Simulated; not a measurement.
**Preparing Be3N2 (P6_3/mmc) as a host crystal**

Before any defect goes in: Be3N2 (P6_3/mmc) at rest, and how it screens a charge.

Program: an electronic-structure code. Level of theory: plane-wave PAW DFT, PBEsol; relaxation of the host's cell and atoms, in the first sound run; inputs show where later runs differ. Results are calculated unless marked as measured.

## Step 1: The structure

Symmetry: P6_3/mmc, No. 194, hexagonal system. The conventional cell has a = 2.842 Å, b = 2.842 Å, c = 9.747 Å, α = 90.00°, β = 90.00°, γ = 120.00°. Nearest to Be lie 4 N at 1.67 to 1.81 Å. Nearest to Be lie 3 N at 1.64 Å. N has 6 Be at 1.81 Å nearest. Nearest to N lie 5 Be at 1.64 to 1.67 Å. Farther neighbours and most contacts between anions are not listed.

Structure file:

```
Be N
1.0
     2.84168    0.00000    0.00000
    -1.42084    2.46097    0.00000
     0.00000    0.00000    9.74684
Be N
6 4
Cartesian
  0.0000 1.6406 0.7650
  1.4208 0.8203 5.6384
  1.4208 0.8203 8.9819
  0.0000 1.6406 4.1084
  0.0000 0.0000 2.4367
  0.0000 0.0000 7.3101
  0.0000 0.0000 0.0000
  0.0000 0.0000 4.8734
  0.0000 1.6406 2.4367
  1.4208 0.8203 7.3101
```

## Step 2: Host cell relaxation

Cell and atoms are relaxed together, until forces and stress fall under their thresholds.

cell/input.yaml reads:

```yaml
crystal:
  lattice:
    - [2.8416792, 0.0, 0.0]
    - [-1.4208396, 2.4609664, 0.0]
    - [0.0, 0.0, 9.746841]
  atoms:
    - { symbol: Be, position: [0.33333333, 0.66666667, 0.07848597] }
    - { symbol: Be, position: [0.66666667, 0.33333333, 0.57848597] }
    - { symbol: Be, position: [0.66666667, 0.33333333, 0.92151403] }
    - { symbol: Be, position: [0.33333333, 0.66666667, 0.42151403] }
    - { symbol: Be, position: [0.0, 0.0, 0.25] }
    - { symbol: Be, position: [0.0, 0.0, 0.75] }
    - { symbol: "N", position: [0.0, 0.0, 0.0] }
    - { symbol: "N", position: [0.0, 0.0, 0.5] }
    - { symbol: "N", position: [0.33333333, 0.66666667, 0.25] }
    - { symbol: "N", position: [0.66666667, 0.33333333, 0.75] }
basis:
  ecutwfc: 420
  xc_grid: 2
hamiltonian:
  xc: pbesol
kpoints:
  mp_grid: { grid: [11, 11, 3] }
scf:
  occupations: { method: fixed }
  max_iter: 100
relax:
  f_tol: 0.005
  max_steps: 60
  cell: {}
output:
  forces: true
  stress: true
checkpoint:
  write: "../cell.run"
  compress: false
  write_wavefunctions: false
  write_every: 100000
```

On the command line:

```console
> dft run input.yaml --threads 8 --pin off --max-ram 22609MiB --backend cpu --events-out ev --progress --plain --runs-dir out
```

Numbers of over 12 decimals in the logs are rounded to 6 here.

Output:

```text
[... repeated set-up lines and file paths are left out, and long positions are rounded to six places ...]
Engine: dft, aarch64-unknown-linux-gnu
Pseudopotentials: kind: paw
Pseudopotential: Be, paw, valence charge 2, recommended cutoff 420 eV (normal), Be.paw
Pseudopotential: N, paw, valence charge 5, recommended cutoff 420 eV (normal), N.paw
Functional definition: PBEsol
  exchange = pbesol_x
  correlation = pbesol_c
Crystal: 10 atoms, lattice volume = 68.162 Å³
Basis set: ecut = 420 eV, 1329 PW (Γ), exchange–correlation on 40×40×144 points (8 copies of the dense FFT grid, shifted against one another)
Bands: 26, of which v1, the nominal top of the filled ones, is band 16 counted from 1 (15 counted from 0)
Symmetry: 24 space group operations
Space group: P63/mmc (ITA 194), of the structure as read, at distance tolerance 4.1e-5 Å
k-points: 32 of 363
Non-local potential: Be, projectors of the file, l = 0: 2, l = 1: 2, l = 2: 1
Non-local potential: N, projectors of the file, l = 0: 2, l = 1: 2, l = 2: 1
PAW form: soft (Blöchl's): semilocal exchange-correlation on the pseudo side does not see the compensation charge
PAW frozen core: Be, regenerated for the run's functional, and the local potential with it (the file was generated under x = pbe(κ = 0.804, μ = 0.219515), c = pbe(β = 0.066725))
PAW frozen core: N, regenerated for the run's functional, and the local potential with it (the file was generated under x = pbe(κ = 0.804, μ = 0.219515), c = pbe(β = 0.066725))
PAW one-centre angular grid: Be, 110 points (default); XC on 64 Gauss nodes
PAW one-centre angular grid: N, 110 points (default); XC on 64 Gauss nodes
Initial density: superposition of atomic densities (neutral atoms: chi_scale 0, normalization atom), corrected by the library's trained network
Initial wavefunctions: pseudopotential atomic-orbital guess
Functional: x = pbesol(κ = 0.804, μ = 0.123457), c = pbesol(β = 0.046)
SCF iter   1: F=—  HF=-2067.235768 eV  |F-HF|=—  |Δ(HF+E_count)|=         —  Δρ=8.85e-3  dr2=5.23e-2  ethr=1.77e-3  ⟨swp⟩=4.4  Hψ=3682  notcnv=0  defer=218
preconditioner: auto → none  [insulator: Δε(μ)=3.220 eV  Ē_g=14.858 eV  n_scr=6 (ndim 8)  ℏωp=25.4 eV  f_vac=0.000  ε∞_Penn≈3.9]
SCF iter   2: F=—  HF=-2067.220000 eV  |F-HF|=—  |Δ(HF+E_count)|=   1.58e-2  Δρ=3.07e-3  dr2=4.40e-3  ethr=1.63e-4  ⟨swp⟩=2.4  Hψ=1558  notcnv=0  defer=255
SCF iter   3: F=—  HF=-2067.218468 eV  |F-HF|=—  |Δ(HF+E_count)|=   1.53e-3  Δρ=7.88e-4  dr2=2.08e-4  ethr=1.37e-5  ⟨swp⟩=2.0  Hψ=1210  notcnv=0  defer=223
automatic band count: iteration 3 solves 25 bands in place of 26: the levels show a gap, and the empty bands left out lie too high to hold charge; the band table lists the bands solved (type scf.n_extra_bands for more)
SCF iter   4: F=—  HF=-2067.218349 eV  |F-HF|=—  |Δ(HF+E_count)|=   1.20e-4  Δρ=2.48e-4  dr2=4.50e-5  ethr=6.51e-7  ⟨swp⟩=2.2  Hψ=1090  notcnv=0  defer=143
SCF iter   5: F=—  HF=-2067.218212 eV  |F-HF|=—  |Δ(HF+E_count)|=   1.37e-4  Δρ=5.90e-5  dr2=1.41e-6  ethr=1.41e-7  ⟨swp⟩=2.2  Hψ=1096  notcnv=0  defer=108
SCF iter   6: F=-2067.218212 eV  HF=-2067.218212 eV  |F-HF|=3.39e-8  |Δ(HF+E_count)|=   2.44e-7  Δρ=1.32e-5  dr2=8.16e-8  ethr=3.13e-10  ⟨swp⟩=2.7  Hψ=2800  notcnv=0
SCF 1 converged in 6 iterations: F = -2067.218212 eV  dr2 = 8.16e-8
  greatest PAW one-centre occupation: 0.785 electrons in one spin orbital (limit 2), on the N atom at site 9 (counted from 0), in its partial waves of l = 0
relax step   1: F+E_penalty+E_count = -2067.21821151 eV  Δ(F+E_penalty+E_count) = +0.000e0 eV  max|allowed force component| = 4.783e-2 eV/Å  Δτ_max = 0.0000 Å  P = -1.454 GPa  Ω = 68.162 Å³  (6 SCF iters, dr2 threshold 1.00e-7 eV, accepted)
[... the SCF cycles and remarks between the steps are left out from here to the last step ...]
relax step   2: F+E_penalty+E_count = -2067.22088863 eV  Δ(F+E_penalty+E_count) = -2.677e-3 eV  max|allowed force component| = 3.368e-3 eV/Å  Δτ_max = 0.0019 Å  P = -0.790 GPa  Ω = 67.940 Å³  energy of the carried Pulay correction = +7.533e-4 eV  (5 SCF iters, dr2 threshold 1.00e-6 eV, accepted)
relax step   3: F+E_penalty+E_count = -2067.22239727 eV  Δ(F+E_penalty+E_count) = -1.509e-3 eV  max|allowed force component| = 6.574e-3 eV/Å  Δτ_max = 0.0001 Å  P = +0.091 GPa  Ω = 67.671 Å³  energy of the carried Pulay correction = +1.666e-3 eV  (5 SCF iters, dr2 threshold 1.00e-6 eV, accepted)
relax step   4: F+E_penalty+E_count = -2067.22233086 eV  Δ(F+E_penalty+E_count) = +6.642e-5 eV  max|allowed force component| = 1.611e-3 eV/Å  Δτ_max = 0.0003 Å  P = -0.001 GPa  Ω = 67.696 Å³  energy of the carried Pulay correction = +1.584e-3 eV  (4 SCF iters, dr2 threshold 4.70e-8 eV, accepted)
Initial wavefunctions: pseudopotential atomic-orbital guess (no wavefunctions were taken with the density)
iter 1 solved again at ethr=1.30e-7 eV; its pass at ethr=3.10e-3 eV (dr2=4.17e-5 eV) is discarded
SCF iter   1: F=—  HF=-2067.220864 eV  |F-HF|=—  |Δ(HF+E_count)|=         —  Δρ=4.31e-5  dr2=1.89e-7  ethr=1.30e-7  ⟨swp⟩=3.1  Hψ=5632  notcnv=0  defer=253
SCF iter   2: F=—  HF=-2067.220742 eV  |F-HF|=—  |Δ(HF+E_count)|=   1.22e-4  Δρ=2.07e-5  dr2=4.20e-8  ethr=5.91e-10  ⟨swp⟩=2.0  Hψ=1211  notcnv=0  defer=221
SCF iter   3: F=—  HF=-2067.220742 eV  |F-HF|=—  |Δ(HF+E_count)|=   7.45e-8  Δρ=6.92e-6  dr2=8.53e-9  ethr=1.31e-10  ⟨swp⟩=2.1  Hψ=1100  notcnv=0  defer=221
SCF iter   4: F=—  HF=-2067.220742 eV  |F-HF|=—  |Δ(HF+E_count)|=   6.05e-9  Δρ=9.23e-7  dr2=3.74e-10  ethr=2.67e-11  ⟨swp⟩=2.0  Hψ=1169  notcnv=0  defer=221
SCF iter   5: F=-2067.220742 eV  HF=-2067.220742 eV  |F-HF|=1.09e-11  |Δ(HF+E_count)|=  4.27e-11  Δρ=3.63e-7  dr2=4.46e-11  ethr=1.00e-12  ⟨swp⟩=4.1  Hψ=2474  notcnv=0
SCF 5 converged in 5 iterations: F = -2067.220742 eV  dr2 = 4.46e-11
relax step   5: F+E_penalty+E_count = -2067.22074170 eV  Δ(F+E_penalty+E_count) = +1.589e-3 eV  max|allowed force component| = 1.694e-3 eV/Å  Δτ_max = 0.0000 Å  P = -0.041 GPa  Ω = 67.696 Å³  stress off target by 4.32e-2 GPa  SCF on the basis re-selected at this cell (its energy is not comparable with the rows above)  (5 SCF iters)
basis re-selected at this cell: Δ(F+E_penalty+E_count) = +1.589e-3 eV, ΔP = -0.040 GPa vs the last step (what re-selecting the basis moved, of the pressure what is left beyond the Pulay correction that the steps carried, after the strain that the cell walked [...]
SCF converged after 5 iterations
Free energy (F): -2067.220742 eV
Harris-Foulkes:  -2067.220742 eV  (|F-HF|=1.09e-11)
Internal energy: -2067.220742 eV  (E = F + TS)
E sigma→0 (E₀):  -2067.220742 eV
Fermi energy:    7.954880 eV
--- Per-component energies (eV) ---
  E_band       = 56.312991
  E_kinetic    = 664.358258
  E_local      = -809.956537  (includes V_loc(G=0)·N_el)
  E_nonlocal   = 210.026952
  E_hartree    = 257.505232
  E_xc         = -361.412225
  E_vxc        = -436.285417  (∫ρ·V_xc dr)
  E_paw        = -835.111682  (= ΣΔE_a)
  E_vpaw       = -86.841075  (= ΣTr[D̂ρ^β])
  E_aug_tail   = 0.000387  (compensation charges beyond the density's cutoff)
  E_ewald      = -1192.800710
  E_core_change = 0.169583  (= ΣΔE_core)
  E_smearing   = -0.000000  (= −TS)
  E_closure    = -0.000000  (closes the sum)
  Σ components = -2067.220742   (vs F -2067.220742, Δ=0.00e0)
--- Forces (eV/Å), atoms counted from 1 ---
  atom   1  Be    -0.00000000    -0.00000000     0.00169399
  atom   2  Be     0.00000000     0.00000000     0.00169399
  atom   3  Be     0.00000000     0.00000000    -0.00169399
  atom   4  Be     0.00000000    -0.00000000    -0.00169399
  atom   5  Be     0.00000000     0.00000000    -0.00000000
  atom   6  Be     0.00000000    -0.00000000     0.00000000
  atom   7  N      0.00000000     0.00000000     0.00000000
  atom   8  N      0.00000000    -0.00000000     0.00000000
  atom   9  N      0.00000000     0.00000000    -0.00000000
  atom  10  N      0.00000000    -0.00000000     0.00000000
  max |Σ_I F_I| component: 8.33e-17 eV/Å
--- Stress (GPa, compression-positive) ---
       -0.043230       0.000000       0.000000
        0.000000      -0.043230      -0.000000
        0.000000      -0.000000      -0.035435
  P = ⅓ Tr σ = -0.0406 GPa (-0.406 kbar)
--- Relaxed structure (4 steps of the walk, 4 accepted, 1 SCFs on fresh bases) ---
  F+E_penalty+E_count = -2067.22074170 eV   max|allowed force component| = 1.694e-3 eV/Å   (the final SCF, on the basis selected at the relaxed cell)
  cell:  # Å, volume = 67.6957 Å³
    - [2.837294, 0.0, 0.0]
    - [-1.418647, 2.457169, 0.0]
    - [0.0, 0.0, 9.710057]
  atoms:
    - { symbol: Be, position: [0.333333, 0.666667, 0.078247] }
    - { symbol: Be, position: [0.666667, 0.333333, 0.578247] }
    - { symbol: Be, position: [0.666667, 0.333333, 0.921753] }
    - { symbol: Be, position: [0.333333, 0.666667, 0.421753] }
    - { symbol: Be, position: [0, 0, 0.25] }
    - { symbol: Be, position: [0, 0, 0.750000] }
    - { symbol: N, position: [0, 0, 0] }
    - { symbol: N, position: [0, 0, 0.5] }
    - { symbol: N, position: [0.333333, 0.666667, 0.25] }
    - { symbol: N, position: [0.666667, 0.333333, 0.750000] }
```

It took 2.5 s on 8 threads of Arm Neoverse V2, shared host; peak memory 0.43 GiB; 14 s of CPU time.

The steps of the relaxation:

| step | energy less that of the first step (eV) | largest force component (eV/Å) | pressure (GPa) | volume (Å³) |
| --- | --- | --- | --- | --- |
| 1 | 0.0000 | 0.0478 | -1.45 | 68.16 |
| 2 | -0.0027 | 0.0034 | -0.79 | 67.94 |
| 3 | -0.0042 | 0.0066 | 0.09 | 67.67 |
| 4 | -0.0041 | 0.0016 | 0.00 | 67.70 |
| 5* | -0.0025 | 0.0017 | -0.04 | 67.70 |

Relaxation steps marked * repeat the geometry before them on a plane-wave basis chosen anew for their cell, so energy and pressure can jump there.

Forces are held to the 24 operations that the run works with; a distortion that breaks them can't arise in this run.

| conventional cell, symmetrised | before | after | change |
| --- | --- | --- | --- |
| a (Å) | 2.842 | 2.837 | -0.2 % |
| b (Å) | 2.842 | 2.837 | -0.2 % |
| c (Å) | 9.747 | 9.710 | -0.4 % |
| volume (Å³/atom) | 6.82 | 6.77 | -0.7 % |

Final coordinates:

```xyz
10
Lattice="2.8373 0.0000 0.0000 -1.4186 2.4572 0.0000 0.0000 0.0000 9.7101" Properties=species:S:1:pos:R:3 pbc="T T T"
Be    0.0000    1.6381    0.7598
Be    1.4186    0.8191    5.6148
Be    1.4186    0.8191    8.9503
Be    0.0000    1.6381    4.0952
Be    0.0000    0.0000    2.4275
Be    0.0000    0.0000    7.2825
N     0.0000    0.0000    0.0000
N     0.0000    0.0000    4.8550
N     0.0000    1.6381    2.4275
N     1.4186    0.8191    7.2825
```

This step gave:

```yaml
pressure: -0.04063 GPa
```

The relaxation ends with a largest force component of 0.0017 eV/Å and a pressure of -0.04 GPa.

## Step 3: Dielectric tensors of the host

The response to a uniform electric field gives the electronic dielectric tensor.

This step: plane-wave PAW DFPT, PBEsol; dielectric tensors, Born charges and zone-centre modes of the host.

eps/input.yaml reads:

```yaml
crystal:
  lattice:
    - [2.837294455, 0.0, 0.0]
    - [-1.4186472275, 2.457169076, 0.0]
    - [0.0, 0.0, 9.7100566441]
  atoms:
    - { symbol: Be, position: [0.3333333333, 0.6666666667, 0.0782469582] }
    - { symbol: Be, position: [0.6666666667, 0.3333333333, 0.5782469582] }
    - { symbol: Be, position: [0.6666666667, 0.3333333333, 0.9217530418] }
    - { symbol: Be, position: [0.3333333333, 0.6666666667, 0.4217530418] }
    - { symbol: Be, position: [0.0, 0.0, 0.25] }
    - { symbol: Be, position: [0.0, 0.0, 0.75] }
    - { symbol: "N", position: [0.0, 0.0, 0.0] }
    - { symbol: "N", position: [0.0, 0.0, 0.5] }
    - { symbol: "N", position: [0.3333333333, 0.6666666667, 0.25] }
    - { symbol: "N", position: [0.6666666667, 0.3333333333, 0.75] }
basis:
  ecutwfc: 420
hamiltonian:
  xc: pbesol
kpoints:
  mp_grid: { grid: [10, 10, 3] }
scf:
  occupations: { method: fixed }
  max_iter: 100
phonons:
  method: dfpt
  dielectric: true
  rigid_motions: translations
```

Output:

```text
[...]
Crystal: 10 atoms, lattice volume = 67.696 Å³
Basis set: ecut = 420 eV, 1329 PW (Γ), exchange–correlation on 40×40×144 points (8 copies of the dense FFT grid, shifted against one another)
Bands: 26, of which v1, the nominal top of the filled ones, is band 16 counted from 1 (15 counted from 0)
Symmetry: 24 space group operations
k-points: 86 of 300 (irreducible under 2 space group operations, time reversal used)
[...]
SCF iter   1: F=—  HF=-2067.238131 eV  |F-HF|=—  |Δ(HF+E_count)|=         —  Δρ=8.79e-3  dr2=5.09e-2  ethr=1.77e-3  ⟨swp⟩=4.2  Hψ=9818  notcnv=0  defer=601
[...]
SCF iter   8: F=-2067.220809 eV  HF=-2067.220809 eV  |F-HF|=4.77e-11  |Δ(HF+E_count)|=  2.58e-10  Δρ=4.09e-7  dr2=9.14e-11  ethr=1.00e-12  ⟨swp⟩=11.4  Hψ=15916  notcnv=0
SCF 1 converged in 8 iterations: F = -2067.220809 eV  dr2 = 9.14e-11
[...]
NSCF: frozen V_eff on 5 k-points
DFPT response loops at Γ: preconditioner auto → Resta (q_TF=auto, 2.408 Å⁻¹)  ε∞=4.3 (no band partly filled); β = 1.00, the filter's whole step (`scf.mixing.beta` (0.50) is not read by the response loops at its default; [...]
── the response to a field inside a basis, on 10×10×4 k-points: an SCF that follows is theirs, and a resumed run solves both again ──
Bands: 17, of which v1, the nominal top of the filled ones, is band 16 counted from 1 (15 counted from 0)
k-points: 60 of 400 (irreducible under 8 space group operations)
[...]
Eigensolver: Dense (60 Hₖ)
SCF iter   1: F=—  HF=-2067.212101 eV  |F-HF|=—  |Δ(HF+E_count)|=         —  Δρ=2.99e-4  dr2=1.10e-5  ethr=1.00e-1
[...]
SCF iter   4: F=-2067.212107 eV  HF=-2067.212107 eV  |F-HF|=1.37e-8  |Δ(HF+E_count)|=   3.04e-8  Δρ=6.16e-6  dr2=2.04e-8  ethr=2.33e-9
SCF 1 converged in 4 iterations: F = -2067.212107 eV  dr2 = 2.04e-8
[...]
SCF converged after 8 iterations
Free energy (F): -2067.220809 eV
[...]
Internal energy: -2067.220809 eV  (E = F + TS)
E sigma→0 (E₀):  -2067.220809 eV
Fermi energy:    7.954889 eV
[...]
--- Band table (eV; the first three rows and the last of 86) ---
[...]
[... further k-points left out ...]
--- Phonons (Γ-DFPT): 8 representative perturbations + reference, on 86 of 300 k-points (Σ response iterations 24) ---
  k mesh reduced under 2 symmetry operations, with k and −k counted as one. Each operation leaves every solved perturbation unchanged. A smaller set is not considered because the run solves the response to a homogeneous field
  ASR residual: 3.670e-4 → 0.000e0 eV/Å²; symmetrization residual: 1.727e-5 eV/Å²
  ASR residual per site (eV/Å²): 3.10e-4 3.10e-4 3.10e-4 3.10e-4 9.95e-5 9.95e-5 3.67e-4 3.67e-4 1.17e-4 1.17e-4
  Γ frequencies (cm⁻¹): 0.00 0.00 0.00 240.68 240.68 243.92 251.71 251.71 340.16 348.61 348.61 410.14 528.56 528.56 529.42 529.42 534.91 534.91 535.56 535.56 666.85 698.50 829.44 882.13 920.87 958.75 958.75 959.25 959.25 1107.52
  ε∞ (high-frequency dielectric tensor):
        4.537591     0.000000     0.000000
        0.000000     4.537591     0.000000
        0.000000     0.000000     5.469987
  ε⁰ (static dielectric tensor: ions relaxed, cell fixed):
       11.712110    -0.000000     0.000000
       -0.000000    11.712110    -0.000000
        0.000000    -0.000000    32.817994
  ε⁰ − ε∞ (ionic part):
        7.174519    -0.000000     0.000000
       -0.000000     7.174519    -0.000000
        0.000000    -0.000000    27.348007
  softest optical mode at Γ: 240.68 cm⁻¹; the repairs (sum rule, projections) moved no ω² at Γ by more than (5.00 cm⁻¹)²
  Born effective charges Z* (e; rows j = field, columns β = displacement):
    site 0:
         1.68707   -0.00000    0.00000
        -0.00000    1.68707   -0.00000
         0.00000    0.00000    1.83792
    site 1:
         1.68707   -0.00000    0.00000
        -0.00000    1.68707    0.00000
         0.00000   -0.00000    1.83792
    site 2:
         1.68707    0.00000   -0.00000
        -0.00000    1.68707   -0.00000
         0.00000    0.00000    1.83792
    site 3:
         1.68707   -0.00000   -0.00000
         0.00000    1.68707    0.00000
         0.00000   -0.00000    1.83792
    site 4:
         1.64217    0.00000   -0.00000
         0.00000    1.64217    0.00000
         0.00000   -0.00000    2.04567
    site 5:
         1.64217   -0.00000   -0.00000
        -0.00000    1.64217    0.00000
         0.00000   -0.00000    2.04567
    site 6:
        -2.86898    0.00000   -0.00000
         0.00000   -2.86898   -0.00000
        -0.00000   -0.00000   -2.59799
    site 7:
        -2.86898    0.00000   -0.00000
        -0.00000   -2.86898    0.00000
        -0.00000    0.00000   -2.59799
    site 8:
        -2.14734    0.00000   -0.00000
        -0.00000   -2.14734    0.00000
         0.00000   -0.00000   -3.12352
    site 9:
        -2.14734   -0.00000   -0.00000
        -0.00000   -2.14734    0.00000
         0.00000   -0.00000   -3.12352
  Z* charge neutrality: 4.637e-3 e pre-enforcement
  solved inside a basis spanned on kpoints, on 10×10×4 k-points, its susceptibility summed on 14×14×4: ε∞ is read to err by 2.1e-2, Z* by 1.2e-2 e (field_mesh: kpoints solves on kpoints); Z* is corrected for what the basis lacks
  optical modes at Γ without the LO–TO term, one row a degenerate level:
      ω (cm⁻¹)  modes    IR ((D/Å)²/amu)
        240.68      2             0.0000
[...]
optical modes at Γ + LO–TO along q̂ = [1.0000, 0.0000, 0.0000]:
      ω (cm⁻¹)  modes    IR ((D/Å)²/amu)
[...]
optical modes at Γ + LO–TO along q̂ = [0.0000, 1.0000, 0.0000]:
      ω (cm⁻¹)  modes    IR ((D/Å)²/amu)
[...]
optical modes at Γ + LO–TO along q̂ = [0.0000, 0.0000, 1.0000]:
      ω (cm⁻¹)  modes    IR ((D/Å)²/amu)
[...]
528.56      2             0.0000
        529.42      2             0.0000
        534.91      2             0.0000
        535.56      2           112.3318
        666.85      1             0.0000
        731.73      1             2.9261
        882.13      1             0.0000
        920.87      1             0.0000
        958.75      2            58.1102
        959.25      2             0.0000
       1067.41      1            96.8084
       1107.52      1             0.0000
```

Wall time 34 s (8 threads); peak memory 0.95 GiB; 3.9 min of CPU time.

In the SCF lines HF is the Harris–Foulkes energy and dr2 the Hartree energy of the density residual, in eV; the loop may stop once dr2 is under the threshold and the program's other checks hold. Hψ counts applications of the Hamiltonian.

Electronic dielectric tensor:

```
4.54 0.00 0.00
0.00 4.54 0.00
0.00 0.00 5.47
```

Static dielectric tensor:

```
11.71  0.00  0.00
 0.00 11.71  0.00
 0.00  0.00 32.82
```

The principal values of the electronic dielectric tensor are 4.54, 4.54 and 5.47. The principal values of the static dielectric tensor are 11.71, 11.71 and 32.82.

(Continued in part 2 of 5.)

[Logs are printed without paths, hosts, clocks, repeated set-up lines and the standing remarks that a program may print on its own settings, such as how far it seeks lower states.]

[Hosts, paths, dates, database ids (printed as entryN), source tags and the programs' standing remarks are cut or masked in the printed files.]

[Runs of the host that timed out are not shown.]

[For some hosts the program warned that the k-mesh of the response run may be too coarse for force constants and the static dielectric constant; such warnings are not always shown.]
